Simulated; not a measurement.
# Random alloy of the tetragonal HfO2 with Si on Hf sites line, x = 0.1875 (96 atoms) under strain, part 4 of 4

How stiff is random alloy of the tetragonal HfO2 with Si on Hf sites line, x = 0.1875 (96 atoms), and how do its levels respond to strain?

Kohn-Sham DFT, RPBE, PAW (set soft_2), plane waves.

The cell: 26 Hf, 64 O and 6 Si. The Brillouin zone is sampled at Γ only. The levels lack spin–orbit coupling.

So far. Step 11 (Compressed by 1 % along x): The relaxation converged after 5 steps, 0.0369 eV below its start, with a largest force component of 0.049 eV/Å. Step 11 (Compressed by 1 % along x): Compressed by 1 % along x: the energy stands 0.0957 eV above that of the reference, at a pressure of 1.62 GPa.

**12. Sheared by 2 % in xy**

A shear of the relaxed cell gives the modulus that volume changes can't reach.

File input.yaml:

```yaml
crystal:
  lattice:
    - [10.03711, 0.16296, -0.00298]
    - [0.16542, 10.28229, 0.08583]
    - [-0.00219, 0.08839, 10.75604]
  atoms:
    [... the 96 atom lines of step 4 ...]
kpoints:
  mp_grid: { grid: [1, 1, 1] }
hamiltonian:
  xc: rpbe
scf:
  occupations: { method: fixed }
output:
  forces: true
  eigenvalues: true
  stress: true
relax:
  f_tol: 0.05
  max_steps: 70
```

On the command line:

```bash
$ dft run input.yaml --threads 4 --pin off --max-ram 8192MiB --backend cpu --events-out ev --progress --plain --runs-dir out
```

Numbers of over 12 decimals in the logs are rounded to 6 here.

What it wrote:

```text
[...]
Crystal: 96 atoms, lattice volume = 1109.705 Å³
Basis set: ecut = 420 eV, 21701 PW (Γ), exchange–correlation on 144×144×144 points (8 copies of the dense FFT grid, shifted against one another)
Bands: 651, of which v1, the nominal top of the filled ones, is band 542 counted from 1 (541 counted from 0)
Symmetry: 1 space group operations
[...]
k-points: 1
[...]
SCF iter   1: F=—  HF=-449488.786638 eV  |F-HF|=—  |Δ(HF+E_count)|=         —  Δρ=5.41e-3  dr2=3.38e-1  ethr=1.77e-3  ⟨swp⟩=5.0  Hψ=2135  notcnv=0  defer=102
[...]
SCF iter   7: F=-449488.761639 eV  HF=-449488.761638 eV  |F-HF|=1.32e-6  |Δ(HF+E_count)|=   6.95e-5  Δρ=4.21e-5  dr2=1.79e-5  ethr=3.66e-9  ⟨swp⟩=12.0  Hψ=2853  notcnv=0
SCF 1 converged in 7 iterations: F = -449488.761639 eV  dr2 = 1.79e-5
[...]
relax step   1: F+E_penalty+E_count = -449488.76163893 eV  Δ(F+E_penalty+E_count) = +0.000e0 eV  max|allowed force component| = 5.495e-1 eV/Å  Δτ_max = 0.0000 Å  (7 SCF iters, dr2 threshold 6.25e-5 eV, accepted)
[...]
relax step   2: F+E_penalty+E_count = -449488.83286711 eV  Δ(F+E_penalty+E_count) = -7.123e-2 eV  max|allowed force component| = 2.209e-1 eV/Å  Δτ_max = 0.0227 Å  (6 SCF iters, dr2 threshold 1.89e-5 eV, accepted)
[...]
relax step   3: F+E_penalty+E_count = -449488.85137552 eV  Δ(F+E_penalty+E_count) = -1.851e-2 eV  max|allowed force component| = 1.554e-1 eV/Å  Δτ_max = 0.0086 Å  (5 SCF iters, dr2 threshold 3.05e-6 eV, accepted)
relax step   4: F+E_penalty+E_count = -449488.86937053 eV  Δ(F+E_penalty+E_count) = -1.800e-2 eV  max|allowed force component| = 5.142e-2 eV/Å  Δτ_max = 0.0442 Å  (7 SCF iters, dr2 threshold 3.90e-6 eV, accepted)
[...]
relax step   5: F+E_penalty+E_count = -449488.87182443 eV  Δ(F+E_penalty+E_count) = -2.454e-3 eV  max|allowed force component| = 1.975e-2 eV/Å  Δτ_max = 0.0090 Å  (7 SCF iters, accepted)
SCF converged after 7 iterations
Free energy (F): -449488.871824 eV
[...]
Internal energy: -449488.871824 eV  (E = F + TS)
E sigma→0 (E₀):  -449488.871824 eV
Fermi energy:    12.505922 eV
[...]
--- Forces (eV/Å), atoms counted from 1 ---
  atom   1  Hf     0.00187662     0.00059624    -0.00845884
  atom   2  Hf    -0.00515621    -0.00321343    -0.00038120
  atom   3  O      0.00400629    -0.00249148     0.00344732
  atom   4  O     -0.00219444     0.00063487     0.00427120
  atom   5  O     -0.00101172     0.00085745    -0.00058645
  atom   6  O      0.00347298     0.00054139     0.00284721
  atom   7  Si     0.00598653     0.00552055    -0.01974457
  atom   8  Hf     0.00736196    -0.00153108    -0.00193105
  atom   9  O      0.00038300     0.00033023    -0.00047174
  atom  10  O      0.00097992    -0.00097629     0.00067755
  atom  11  O      0.00132856    -0.00071730     0.00216075
  atom  12  O     -0.00211571    -0.00085736     0.00074098
  atom  13  Hf    -0.00508822    -0.01138531     0.00008445
  atom  14  Si    -0.01669193    -0.00032691     0.01266323
[...]
atom  95  O      0.00105533    -0.00201391    -0.00056634
  atom  96  O     -0.00376396    -0.00525266    -0.00203673
  max |Σ_I F_I| component: 1.19e-4 eV/Å
--- Stress (GPa, compression-positive) ---
        0.500731      -1.254010       0.004182
       -1.254011       0.116216       0.040852
        0.004183       0.040853       0.151222
  P = ⅓ Tr σ = 0.2561 GPa (2.561 kbar)
--- Band table (eV) ---
[...]
--- Relaxed structure (5 steps of the walk, 5 accepted, 0 SCFs on fresh bases) ---
  F+E_penalty+E_count = -449488.87182443 eV   max|allowed force component| = 1.975e-2 eV/Å
  atoms:
    - { symbol: Hf, position: [0.229948, 0.364396, 0.134068] }
    - { symbol: Hf, position: [0.242311, 0.104850, 0.379247] }
    - { symbol: O, position: [0.088171, 0.017554, 0.067977] }
    - { symbol: O, position: [0.137437, 0.950472, 0.304034] }
[...]
- { symbol: O, position: [0.630838, 0.792948, 0.710956] }
```

Elapsed: 2.2 min, on 4 threads of Arm Neoverse V2, shared host; peak memory 2 GiB.

The relaxation converged after 5 steps, 0.110 eV below its start, with a largest force component of 0.020 eV/Å.

Sheared by 2 % in xy: the energy stands 0.0775 eV above that of the reference, at a pressure of 0.256 GPa.

**13. Pressure against volume**

Atoms are relaxed at each volume, in the scaled cell.

```
volume change (%)  volume (Å³/atom)  energy change (meV/atom)  pressure (GPa)  largest move on relaxing (Å)  bonds  gap (eV)
              -10            10.405                     64.61           19.33                          0.64    227                4.30
               -6            10.867                     22.35           11.02                          0.20    219                4.47
               -3            11.214                      5.08            4.99                          0.09    215                4.44
               +0            11.561                      0.00            0.00                             -    212                4.43
               +3            11.907                      3.57           -2.76                          0.26    207                4.48
               +6            12.254                      8.23           -3.57                          0.71    201                4.40
```

**14. Uniaxial strain and shear**

Stress (GPa, compression positive) less that of the relaxed cell, atoms relaxed:

```csv
strain,xx,yy,zz,xy,energy change (meV/atom)
stretched by 1 % along x,-2.617,-0.950,-0.438,0.228,1.00
compressed by 1 % along x,3.035,1.111,0.718,-0.211,1.00
sheared by 2 % in xy,0.502,0.115,0.145,-1.252,0.81
```

**15. What came out**

The bulk modulus, from the slope of pressure against ln V over the three points nearest the relaxed volume, is 129 GPa; between neighbouring points the slope runs 191, 192, 164, 93 and 28 GPa from the smallest volume up, without a steady fall, so no pressure derivative is given. The count of bonds runs from 201 to 227 over the series, so at some points contacts cross the cutoffs. At -10 % and +6 % some atom moved by over 0.5 Å on relaxing, so those points may sit in another local minimum. The gap goes from 4.30 eV at the smallest volume to 4.40 eV at the largest, not monotonically (lowest 4.30, highest 4.48 eV), on the run's k-points. In the Cartesian axes of the cell, finite differences give C11 = 283, C12 = 103, C13 = 57.8 and C66 = 62.6 GPa (the shear of 2 % is the engineering strain, εxy = 0.01).

Caveats: Strains are finite and relaxations stop at the force tolerance of the input, which can leave moduli too stiff; they are those of a static cell at zero temperature. Volumes are changed with the cell's shape held, so in an anisotropic solid the modulus lies over the one under free hydrostatic load. The program notes that the SCF threshold of the relaxations is loose for the stress. The host structure and its lattice constant were typed by rule, without a check against the phase diagram.

The DFT runs together took 35 min of wall time.

[Logs are printed without paths, hosts, clocks, repeated set-up lines and the standing remarks that a program may print on its own settings, such as how far it seeks lower states.]

[Hosts, paths, dates, database ids (printed as entryN), source tags and the programs' standing remarks are cut or masked in the printed files.]
